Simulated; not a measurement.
# Bi monolayer: heat capacity C_V against temperature, fitted and tested on a withheld row

System: Bi monolayer, 2 Bi in the cell. Cell as run: a = 4.340, b = 4.340, c = 27.260 Å, angles 90.0, 90.0, 120.0°, 2 atoms. From the study “Bi monolayer: from the cell to its phonons”.

Method: DFT PBE, scalar-relativistic, plane waves, PAW. Settings shared by all rows: cutoff 420 eV, 9×9×1 k-mesh, 3×3×1 q-mesh, fixed occupations. Values taken over the cell's volume include its vacuum. The program's warnings: symmetry narrowed by fft grid. In a sheet or slab the interpolated bending branch near Γ is rough, since the rotational sum rule isn't imposed. Spin-orbit coupling is left out, which can matter for the heavy elements here. The starting cell was built on a prototype and not taken from a measurement. These are harmonic frequencies at zero temperature: anharmonic shifts, linewidths and thermal expansion are left out.

Harmonic thermodynamic functions per atom, from the density of states. Interpolated from a 3×3×1 q mesh.

The table, with one value held back:

| temperature (K) | heat capacity C_V (J/mol-atom/K) |
| --- | --- |
| 0 | 0.00 |
| 100 | 22.25 |
| 200 | ? |
| 300 | 24.58 |
| 400 | 24.72 |
| 500 | 24.78 |
| 600 | 24.82 |
| 700 | 24.84 |
| 800 | 24.86 |
| 900 | 24.87 |
| 1000 | 24.88 |

**Question.** What heat capacity C_V should the row at temperature = 200 K hold? Fit a suitable law to the other rows.

**Law.** At high temperature the harmonic heat capacity approaches 3R as C_V = 3R (1 − Θ²/20T² + b/T⁴), a parabola in 1/T², with Θ the second-moment Debye temperature. Only rows above 0.85 × 3R are used. In symbols, C_V = c0 + c1 w + c2 w², w = 10⁴/T², with heat capacity C_V in J/mol-atom/K.

**Fit.** Least squares on 9 rows gives c0 = 24.9046, c1 = -2.9787 and c2 = 0.32415.

| temperature (K) | w | computed | fit | computed − fit |
| --- | --- | --- | --- | --- |
| 100 | 1 | 22.25 | 22.250 | 0.000 |
| 300 | 0.11111 | 24.58 | 24.578 | 0.002 |
| 400 | 0.0625 | 24.72 | 24.720 | 0.000 |
| 500 | 0.04 | 24.78 | 24.786 | -0.006 |
| 600 | 0.027778 | 24.82 | 24.822 | -0.002 |
| 700 | 0.020408 | 24.84 | 24.844 | -0.004 |
| 800 | 0.015625 | 24.86 | 24.858 | 0.002 |
| 900 | 0.012346 | 24.87 | 24.868 | 0.002 |
| 1000 | 0.01 | 24.88 | 24.875 | 0.005 |

The intercept, 24.9, stands against 3R = 24.94 J/(mol K). From the linear term, Θ = √(−20 × 10⁴ c1 / c0) = 155 K.

**Prediction.** At temperature = 200 K, w = 0.25, so the law predicts 24.180 J/mol-atom/K. The computed value is 24.18 J/mol-atom/K, within one unit of its last digit of the prediction. The row lies between fitted rows, so this is an interpolation. The miss is of the size of the rounding of the printed values.

Measured cost: 54 s on 8 threads of Arm Neoverse V1, shared host (DFPT phonons, PBE, Bi, 2 atoms, k-mesh 9×9×1, cutoff 420 eV, q-mesh 3×3×1).

[Hosts, paths, dates, database ids (printed as entryN), source tags and the programs' standing remarks are cut or masked in the printed files.]
